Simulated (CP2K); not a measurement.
# Near-edge X-ray absorption of vinylsilane by TDDFT, part 2 of 2

Aim: the absorption lines of gas-phase vinylsilane (Si L₂,₃ and C K edges), atom by atom, and how they depend on functional, basis and the core-level correction.

CP2K 2026.2; core excitations of vinylsilane by linear-response TDDFT with core-valence separation.

So far. Step 2 (Geometry): The optimisation converged. Bond lengths (Å): C1–C2 1.342, C2–Si3 1.860, C–H 1.093 to 1.096, Si–H 1.491 to 1.493. Step 4 (GW2X correction, Si L₂,₃ edge): The lowest line over the strength cut lies at 104.51 eV, against 100.72 eV (PBEh(45%), aug-pc-1).

## (5) C K edge, PBEh(45%), aug-pc-1

Level of this step: core excitations by linear-response TDDFT with core-valence separation, all-electron GAPW, PBEh(45%) (CP2K).

One atom of each bonding pattern is excited: C1 (bonded to C and 2 H) and C2 (bonded to C, Si and H).

Contents of run.inp:

```
&GLOBAL
  PROJECT mol
  RUN_TYPE ENERGY
  PRINT_LEVEL LOW
  PREFERRED_DIAG_LIBRARY SCALAPACK
&END GLOBAL
&FORCE_EVAL
  &DFT
    BASIS_SET_FILE_NAME EMSL_BASIS_SETS
    POTENTIAL_FILE_NAME POTENTIAL
    AUTO_BASIS RI_XAS MEDIUM
    CHARGE 0
    &MGRID
      CUTOFF 300
      REL_CUTOFF 50
      NGRIDS 5
    &END MGRID
    &QS
      METHOD GAPW
    &END QS
    &POISSON
      PERIODIC NONE
      PSOLVER WAVELET
    &END POISSON
    &SCF
      SCF_GUESS ATOMIC
      EPS_SCF 1.0E-07
      MAX_SCF 60
    &END SCF
    &XC
      &XC_FUNCTIONAL
        &HYB_GGA_XC_PBEH
          _BETA 0.45
        &END HYB_GGA_XC_PBEH
      &END XC_FUNCTIONAL
      &HF
        FRACTION 0.45
        &MEMORY
          MAX_MEMORY 3600
        &END MEMORY
      &END HF
    &END XC
    &XAS_TDP
      &DONOR_STATES
        DEFINE_EXCITED BY_INDEX
        ATOM_LIST 1 2
        STATE_TYPES 1s 1s
        N_SEARCH 7
        LOCALIZE
      &END DONOR_STATES
      TAMM_DANCOFF T
      N_EXCITED 30
      GRID C 150 200
      &KERNEL
        RI_REGION 3
        &XC_FUNCTIONAL
          &HYB_GGA_XC_PBEH
            _BETA 0.45
          &END HYB_GGA_XC_PBEH
        &END XC_FUNCTIONAL
        &EXACT_EXCHANGE
          FRACTION 0.45
        &END EXACT_EXCHANGE
      &END KERNEL
    &END XAS_TDP
    &LOCALIZE
    &END LOCALIZE
  &END DFT
  &SUBSYS
    &CELL
      ABC 13 13 13
      PERIODIC NONE
    &END CELL
    &TOPOLOGY
      &CENTER_COORDINATES
      &END CENTER_COORDINATES
    &END TOPOLOGY
    &COORD
      C     1.510435   -0.140336   -0.338655
      C     0.503498    0.100547    0.515818
      Si   -1.289799    0.056852    0.022756
      H     1.329888   -0.381693   -1.389347
      H     2.556806   -0.107245   -0.024784
      H     0.759307    0.336662    1.554983
      H    -2.038397   -0.960013    0.819764
      H    -1.388857   -0.282356   -1.425966
      H    -1.942881    1.377582    0.265430
    &END COORD
    &KIND C
      BASIS_SET aug-pc-1
      POTENTIAL ALL
    &END KIND
    &KIND Si
      BASIS_SET aug-pc-1
      POTENTIAL ALL
    &END KIND
    &KIND H
      BASIS_SET aug-pc-1
      POTENTIAL ALL
    &END KIND
  &END SUBSYS
&END FORCE_EVAL
```

Command:

```console
$ OMP_NUM_THREADS=2 cp2k.psmp -i run.inp -o run.out
```

Numbers of over 12 decimals in the logs are rounded to 6 here.

Log:

```text
 [... SCF ...]
 Total energy:                                              -369.074719
 [...]
  # Start of calculations for donor state of type 1s for atom   1 of kind C
    The following localized MO(s) have been associated with the donor state(s)
    based on the overlap with the components of a minimal STO basis:
                                             Spin   MO index     overlap(sum)
                                                1          2          0.99241
[...]
Mulliken population analysis retricted to the associated MO(s) yields:
                                                  Spin  MO index     charge
                                                     1         3      0.992
    Calculations done:
    First singlet XAS excitation energy (eV):                280.333161
  !===========================================================================!
  !     End of TDDFPT driven X-rays absorption spectroscopy calculations      !
  !===========================================================================!
 ENERGY| Total FORCE_EVAL ( QS ) energy [hartree]           -369.074719
```

Run time: 43 s. Hardware: 2 threads of Arm Neoverse V2, shared host; peak memory 1.5 GiB; 71 s of CPU time.

127 basis functions. The leading line of an atom is its first one with 35 % of the strongest within 2.5 eV of its lowest line over the strength cut. The first lines with a strength over 0.0015, states within 0.01 eV together:

| atom | energy (eV) | states | strength, one atom |
| --- | --- | --- | --- |
| C1 (bonded to C and 2 H) | 280.43 | 1 | 0.0565 |
|  | 284.06 | 1 | 0.0057 |
|  | 284.60 | 1 | 0.0193 |
|  | 285.27 | 1 | 0.0034 |
|  | 285.62 | 1 | 0.0031 |
|  | 286.33 | 2 | 0.0040 |
|  | 286.67 | 1 | 0.0111 |
| C2 (bonded to C, Si and H) | 280.33 | 1 | 0.0490 |
|  | 283.66 | 1 | 0.0069 |
|  | 284.23 | 1 | 0.0198 |
|  | 284.48 | 1 | 0.0025 |
|  | 284.85 | 1 | 0.0034 |
|  | 285.67 | 1 | 0.0026 |
|  | 285.79 | 1 | 0.0018 |

On this uncorrected scale the thresholds (GW2X ionisation energy less its shift, from the run below) lie at C1 286.1 and C2 285.7 eV; lines above them are discretised continuum.

Broadened with Gaussians of full width 0.5 eV, alike atoms added (oscillator strength per eV; rows of zeros left out):

| E (eV) | sum | C1 | C2 |
| --- | --- | --- | --- |
| 279.75 | 0.003 | 0.001 | 0.002 |
| 280.00 | 0.041 | 0.014 | 0.027 |
| 280.25 | 0.158 | 0.074 | 0.085 |
| 280.50 | 0.168 | 0.100 | 0.067 |
| 280.75 | 0.048 | 0.035 | 0.014 |
| 281.00 | 0.004 | 0.003 | 0.001 |
| 283.25 | 0.002 | 0.000 | 0.002 |
| 283.50 | 0.010 | 0.000 | 0.010 |
| 283.75 | 0.019 | 0.004 | 0.015 |
| 284.00 | 0.036 | 0.011 | 0.025 |
| 284.25 | 0.057 | 0.017 | 0.040 |
| 284.50 | 0.057 | 0.034 | 0.023 |
| 284.75 | 0.040 | 0.029 | 0.011 |
| 285.00 | 0.018 | 0.012 | 0.007 |
| 285.25 | 0.014 | 0.012 | 0.003 |
| 285.50 | 0.017 | 0.011 | 0.006 |
| 285.75 | 0.021 | 0.007 | 0.014 |
| 286.00 | 0.028 | 0.006 | 0.022 |
| 286.25 | 0.039 | 0.013 | 0.026 |
| 286.50 | 0.047 | 0.023 | 0.024 |
| 286.75 | 0.038 | 0.023 | 0.015 |
| 287.00 | 0.018 | 0.011 | 0.006 |
| 287.25 | 0.016 | 0.011 | 0.005 |
| 287.50 | 0.018 | 0.014 | 0.004 |
| 287.75 | 0.013 | 0.008 | 0.005 |
| 288.00 | 0.009 | 0.004 | 0.004 |
| 288.25 | 0.007 | 0.004 | 0.003 |
| 288.50 | 0.010 | 0.003 | 0.007 |
| 288.75 | 0.023 | 0.007 | 0.015 |
| 289.00 | 0.030 | 0.011 | 0.019 |
| 289.25 | 0.023 | 0.011 | 0.012 |
| 289.50 | 0.030 | 0.013 | 0.017 |
| 289.75 | 0.029 | 0.010 | 0.018 |

## (6) GW2X correction, C K edge

Changed: GW2X switched on. The orbitals of the earlier run with this functional and basis are copied in, so most of the SCF is skipped.

Changes to run.inp since step 5:

```diff
@@ -25,3 +25,3 @@
     &SCF
-      SCF_GUESS ATOMIC
+      SCF_GUESS RESTART
       EPS_SCF 1.0E-07
@@ -64,2 +64,4 @@
       &END KERNEL
+      &GW2X
+      &END GW2X
     &END XAS_TDP
```

Log:

```text
 [... SCF ...]
 Total energy:                                              -369.074719
 [...]
  # Start of calculations for donor state of type 1s for atom   1 of kind C
    The following localized MO(s) have been associated with the donor state(s)
    based on the overlap with the components of a minimal STO basis:
                                             Spin   MO index     overlap(sum)
                                                1          2          0.99241
[...]
4                        0.000005
      Final GW2X shift for this donor MO (eV):   5.433294
    Calculations done:
    First singlet XAS excitation energy (eV):                285.766457
    Ionization potentials for XPS (GW2X):                    291.117691
  !===========================================================================!
  !     End of TDDFPT driven X-rays absorption spectroscopy calculations      !
  !===========================================================================!
 ENERGY| Total FORCE_EVAL ( QS ) energy [hartree]           -368.099297
```

It took 16 s on 2 threads; peak memory 1.4 GiB; 25 s of CPU time.

The closing ENERGY line (-368.099 Ha) differs from the SCF total energy (-369.075 Ha); it is printed after the GW2X step and isn't used here.

Against PBEh(45%) in aug-pc-1, the leading lines move by +5.82 eV (C1, to 286.25) and +5.44 eV (C2, to 285.77).

| atom | GW2X shift (eV) | core ionisation energy (eV) | leading line (eV) | term value (eV) |
| --- | --- | --- | --- | --- |
| C1 | 5.81 | 291.89 | 286.25 | 5.64 |
| C2 | 5.43 | 291.12 | 285.77 | 5.35 |

## (7) Another functional, Si L₂,₃ edge

Changed: functional from PBEh(45%) to PBE.

Contents of run.inp:

```
&GLOBAL
  PROJECT mol
  RUN_TYPE ENERGY
  PRINT_LEVEL LOW
  PREFERRED_DIAG_LIBRARY SCALAPACK
&END GLOBAL
&FORCE_EVAL
  &DFT
    BASIS_SET_FILE_NAME EMSL_BASIS_SETS
    POTENTIAL_FILE_NAME POTENTIAL
    AUTO_BASIS RI_XAS MEDIUM
    CHARGE 0
    &MGRID
      CUTOFF 300
      REL_CUTOFF 50
      NGRIDS 5
    &END MGRID
    &QS
      METHOD GAPW
    &END QS
    &POISSON
      PERIODIC NONE
      PSOLVER WAVELET
    &END POISSON
    &SCF
      SCF_GUESS ATOMIC
      EPS_SCF 1.0E-07
      MAX_SCF 60
    &END SCF
    &RELATIVISTIC
      METHOD ZORA
      ZORA_TYPE MP
      TRANSFORMATION ATOM
    &END RELATIVISTIC
    &XC
      &XC_FUNCTIONAL
        &PBE
        &END PBE
      &END XC_FUNCTIONAL
    &END XC
    &XAS_TDP
      &DONOR_STATES
        DEFINE_EXCITED BY_INDEX
        ATOM_LIST 3
        STATE_TYPES 2p
        N_SEARCH 7
        LOCALIZE
      &END DONOR_STATES
      TAMM_DANCOFF T
      N_EXCITED 16
      EXCITATIONS RCS_SINGLET
      EXCITATIONS RCS_TRIPLET
      SOC
      GRID Si 150 200
      &KERNEL
        RI_REGION 3
        &XC_FUNCTIONAL
          &PBE
          &END PBE
        &END XC_FUNCTIONAL
      &END KERNEL
    &END XAS_TDP
    &LOCALIZE
    &END LOCALIZE
  &END DFT
  &SUBSYS
    &CELL
      ABC 13 13 13
      PERIODIC NONE
    &END CELL
    &TOPOLOGY
      &CENTER_COORDINATES
      &END CENTER_COORDINATES
    &END TOPOLOGY
    &COORD
      C     1.510435   -0.140336   -0.338655
      C     0.503498    0.100547    0.515818
      Si   -1.289799    0.056852    0.022756
      H     1.329888   -0.381693   -1.389347
      H     2.556806   -0.107245   -0.024784
      H     0.759307    0.336662    1.554983
      H    -2.038397   -0.960013    0.819764
      H    -1.388857   -0.282356   -1.425966
      H    -1.942881    1.377582    0.265430
    &END COORD
    &KIND C
      BASIS_SET aug-pc-1
      POTENTIAL ALL
    &END KIND
    &KIND Si
      BASIS_SET aug-pc-1
      POTENTIAL ALL
    &END KIND
    &KIND H
      BASIS_SET aug-pc-1
      POTENTIAL ALL
    &END KIND
  &END SUBSYS
&END FORCE_EVAL
```

Log:

```text
 [... SCF ...]
 Total energy:                                              -369.908544
 [...]
  # Start of calculations for donor state of type 2p for atom   3 of kind Si
    The following localized MO(s) have been associated with the donor state(s)
    based on the overlap with the components of a minimal STO basis:
                                             Spin   MO index     overlap(sum)
                                                1          5          1.46991
[...]
1         7      1.000
    Calculations done:
    First singlet XAS excitation energy (eV):                 92.606234
    First triplet XAS excitation energy (eV):                 92.589718
    First SOC XAS excitation energy (eV):                     92.393829
  !===========================================================================!
  !     End of TDDFPT driven X-rays absorption spectroscopy calculations      !
  !===========================================================================!
 ENERGY| Total FORCE_EVAL ( QS ) energy [hartree]           -369.908544
```

The job ended after 33 s (2 threads; peak memory 1.1 GiB).

The lowest line over the strength cut lies at 92.41 eV, against 100.72 eV (PBEh(45%), aug-pc-1).

## (8) Another functional, C K edge

Changed: functional from PBEh(45%) to BHandHLYP.

Changes to run.inp since step 5:

```diff
@@ -31,8 +31,7 @@
       &XC_FUNCTIONAL
-        &HYB_GGA_XC_PBEH
-          _BETA 0.45
-        &END HYB_GGA_XC_PBEH
+        &HYB_GGA_XC_BHANDHLYP
+        &END HYB_GGA_XC_BHANDHLYP
       &END XC_FUNCTIONAL
       &HF
-        FRACTION 0.45
+        FRACTION 0.5
         &MEMORY
@@ -56,8 +55,7 @@
         &XC_FUNCTIONAL
-          &HYB_GGA_XC_PBEH
-            _BETA 0.45
-          &END HYB_GGA_XC_PBEH
+          &HYB_GGA_XC_BHANDHLYP
+          &END HYB_GGA_XC_BHANDHLYP
         &END XC_FUNCTIONAL
         &EXACT_EXCHANGE
-          FRACTION 0.45
+          FRACTION 0.5
         &END EXACT_EXCHANGE
```

Log:

```text
 [... SCF ...]
 Total energy:                                              -369.213636
 [...]
  # Start of calculations for donor state of type 1s for atom   1 of kind C
    The following localized MO(s) have been associated with the donor state(s)
    based on the overlap with the components of a minimal STO basis:
                                             Spin   MO index     overlap(sum)
                                                1          2          0.99237
[...]
Mulliken population analysis retricted to the associated MO(s) yields:
                                                  Spin  MO index     charge
                                                     1         3      0.992
    Calculations done:
    First singlet XAS excitation energy (eV):                282.305055
  !===========================================================================!
  !     End of TDDFPT driven X-rays absorption spectroscopy calculations      !
  !===========================================================================!
 ENERGY| Total FORCE_EVAL ( QS ) energy [hartree]           -369.213636
```

It took 46 s on 2 threads; peak memory 1.5 GiB; 76 s of CPU time.

Against PBEh(45%) in aug-pc-1, the leading lines move by +2.05 eV (C1, to 282.48) and +1.98 eV (C2, to 282.31); the strength of C1's goes from 0.0565 to 0.0602. The next line of C1 over the strength cut lies 3.78 eV higher, against 3.63.

## (9) Another basis, Si L₂,₃ edge

Changed: basis from aug-pc-1 to pc-2.

Contents of run.inp:

```
&GLOBAL
  PROJECT mol
  RUN_TYPE ENERGY
  PRINT_LEVEL LOW
  PREFERRED_DIAG_LIBRARY SCALAPACK
&END GLOBAL
&FORCE_EVAL
  &DFT
    BASIS_SET_FILE_NAME EMSL_BASIS_SETS
    POTENTIAL_FILE_NAME POTENTIAL
    AUTO_BASIS RI_XAS MEDIUM
    CHARGE 0
    &MGRID
      CUTOFF 300
      REL_CUTOFF 50
      NGRIDS 5
    &END MGRID
    &QS
      METHOD GAPW
    &END QS
    &POISSON
      PERIODIC NONE
      PSOLVER WAVELET
    &END POISSON
    &SCF
      SCF_GUESS ATOMIC
      EPS_SCF 1.0E-07
      MAX_SCF 60
    &END SCF
    &RELATIVISTIC
      METHOD ZORA
      ZORA_TYPE MP
      TRANSFORMATION ATOM
    &END RELATIVISTIC
    &XC
      &XC_FUNCTIONAL
        &HYB_GGA_XC_PBEH
          _BETA 0.45
        &END HYB_GGA_XC_PBEH
      &END XC_FUNCTIONAL
      &HF
        FRACTION 0.45
        &MEMORY
          MAX_MEMORY 3600
        &END MEMORY
      &END HF
    &END XC
    &XAS_TDP
      &DONOR_STATES
        DEFINE_EXCITED BY_INDEX
        ATOM_LIST 3
        STATE_TYPES 2p
        N_SEARCH 7
        LOCALIZE
      &END DONOR_STATES
      TAMM_DANCOFF T
      N_EXCITED 16
      EXCITATIONS RCS_SINGLET
      EXCITATIONS RCS_TRIPLET
      SOC
      GRID Si 150 200
      &KERNEL
        RI_REGION 3
        &XC_FUNCTIONAL
          &HYB_GGA_XC_PBEH
            _BETA 0.45
          &END HYB_GGA_XC_PBEH
        &END XC_FUNCTIONAL
        &EXACT_EXCHANGE
          FRACTION 0.45
        &END EXACT_EXCHANGE
      &END KERNEL
    &END XAS_TDP
    &LOCALIZE
    &END LOCALIZE
  &END DFT
  &SUBSYS
    &CELL
      ABC 13 13 13
      PERIODIC NONE
    &END CELL
    &TOPOLOGY
      &CENTER_COORDINATES
      &END CENTER_COORDINATES
    &END TOPOLOGY
    &COORD
      C     1.510435   -0.140336   -0.338655
      C     0.503498    0.100547    0.515818
      Si   -1.289799    0.056852    0.022756
      H     1.329888   -0.381693   -1.389347
      H     2.556806   -0.107245   -0.024784
      H     0.759307    0.336662    1.554983
      H    -2.038397   -0.960013    0.819764
      H    -1.388857   -0.282356   -1.425966
      H    -1.942881    1.377582    0.265430
    &END COORD
    &KIND C
      BASIS_SET pc-2
      POTENTIAL ALL
    &END KIND
    &KIND Si
      BASIS_SET pc-2
      POTENTIAL ALL
    &END KIND
    &KIND H
      BASIS_SET pc-2
      POTENTIAL ALL
    &END KIND
  &END SUBSYS
&END FORCE_EVAL
```

Log:

```text
 [... SCF ...]
 Total energy:                                              -370.026992
 [...]
  # Start of calculations for donor state of type 2p for atom   3 of kind Si
    The following localized MO(s) have been associated with the donor state(s)
    based on the overlap with the components of a minimal STO basis:
                                             Spin   MO index     overlap(sum)
                                                1          5          1.32163
[...]
1         7      1.000
    Calculations done:
    First singlet XAS excitation energy (eV):                100.817389
    First triplet XAS excitation energy (eV):                100.667028
    First SOC XAS excitation energy (eV):                    100.496000
  !===========================================================================!
  !     End of TDDFPT driven X-rays absorption spectroscopy calculations      !
  !===========================================================================!
 ENERGY| Total FORCE_EVAL ( QS ) energy [hartree]           -370.026992
```

The job ended after 48 s (2 threads; peak memory 1.7 GiB).

The lowest line over the strength cut lies at 100.51 eV, against 100.72 eV (PBEh(45%), aug-pc-1).

| atom | energy (eV) | states | strength, one atom |
| --- | --- | --- | --- |
| Si3 (bonded to C and 3 H) | 100.51 | 1 | 0.0004 |
|  | 100.60 | 1 | 0.0029 |
|  | 100.65 | 1 | 0.0044 |
|  | 101.05 | 1 | 0.0011 |

## (10) Another basis, C K edge

Changed: basis from aug-pc-1 to pc-1.

Changes to run.inp since step 5:

```diff
@@ -89,3 +89,3 @@
     &KIND C
-      BASIS_SET aug-pc-1
+      BASIS_SET pc-1
       POTENTIAL ALL
@@ -93,3 +93,3 @@
     &KIND Si
-      BASIS_SET aug-pc-1
+      BASIS_SET pc-1
       POTENTIAL ALL
@@ -97,3 +97,3 @@
     &KIND H
-      BASIS_SET aug-pc-1
+      BASIS_SET pc-1
       POTENTIAL ALL
```

Log:

```text
 [... SCF ...]
 Total energy:                                              -369.070618
 [...]
  # Start of calculations for donor state of type 1s for atom   1 of kind C
    The following localized MO(s) have been associated with the donor state(s)
    based on the overlap with the components of a minimal STO basis:
                                             Spin   MO index     overlap(sum)
                                                1          2          0.99846
[...]
Mulliken population analysis retricted to the associated MO(s) yields:
                                                  Spin  MO index     charge
                                                     1         3      0.999
    Calculations done:
    First singlet XAS excitation energy (eV):                280.284155
  !===========================================================================!
  !     End of TDDFPT driven X-rays absorption spectroscopy calculations      !
  !===========================================================================!
 ENERGY| Total FORCE_EVAL ( QS ) energy [hartree]           -369.070618
```

Elapsed: 29 s, on 2 threads; peak memory 1.2 GiB; 45 s of CPU time.

Against PBEh(45%) in aug-pc-1, the leading lines move by -0.05 eV (C1, to 280.38) and -0.05 eV (C2, to 280.28). The next line of C1 over the strength cut lies 4.44 eV higher, against 3.63.

| atom | energy (eV) | states | strength, one atom |
| --- | --- | --- | --- |
| C1 (bonded to C and 2 H) | 280.38 | 1 | 0.0568 |
|  | 284.82 | 1 | 0.0093 |
|  | 285.08 | 1 | 0.0301 |
|  | 286.10 | 1 | 0.0025 |
| C2 (bonded to C, Si and H) | 280.28 | 1 | 0.0494 |
|  | 284.11 | 1 | 0.0106 |
|  | 284.50 | 1 | 0.0228 |
|  | 285.03 | 1 | 0.0100 |

## (11) The Si L₂,₃ edge level by level

| level | exact exchange (%) | Si3 (eV) |
| --- | --- | --- |
| PBE | 0 | 92.4 |
| PBEh(45%) | 45 | 101.8 |
| PBEh(45%) + GW2X | 45 | 105.5 |

First maxima of the broadened partial spectra.

## (12) The C K edge level by level

| level | exact exchange (%) | C1 (eV) | C2 (eV) |
| --- | --- | --- | --- |
| PBEh(45%) | 45 | 280.43 | 280.33 |
| BHandHLYP | 50 | 282.48 | 282.31 |
| PBEh(45%) + GW2X | 45 | 286.25 | 285.77 |

Leading lines.

## (13) What came out

- C 1s ionisation energy, PBEh(45%) + GW2X: C1 291.89 and C2 291.12 eV
- Si L₂,₃ edge, leading lines, PBEh(45%) + GW2X: Si3 104.98 eV
- C K edge, leading lines, PBEh(45%) + GW2X: C1 286.25 eV and C2 285.77 eV

**Reading.** At the C K edge the leading line of C1 moves from 280.4 eV (PBEh(45%)) to 282.5 eV (BHandHLYP); with GW2X it lies at 286.2 eV (PBEh(45%)). At PBEh(45%) + GW2X the leading lines run from C2 (bonded to C, Si and H) to C1 (bonded to C and 2 H) over 0.48 eV. Lines are vertical, at one geometry, with no vibrational structure. GW2X ionisation energies and lines can be off by 1 to 2 eV either way, and a good line position may hide errors that cancel. Rydberg lines, and the discretised continuum above threshold, depend on the basis and the box.

[Banner, clock and machine lines of the logs are left out without a mark of their own.]

[Logs are printed without paths, hosts, clocks, repeated set-up lines and the standing remarks that a program may print on its own settings, such as how far it seeks lower states.]

[Hosts, paths, dates, database ids (printed as entryN), source tags and the programs' standing remarks are cut or masked in the printed files.]
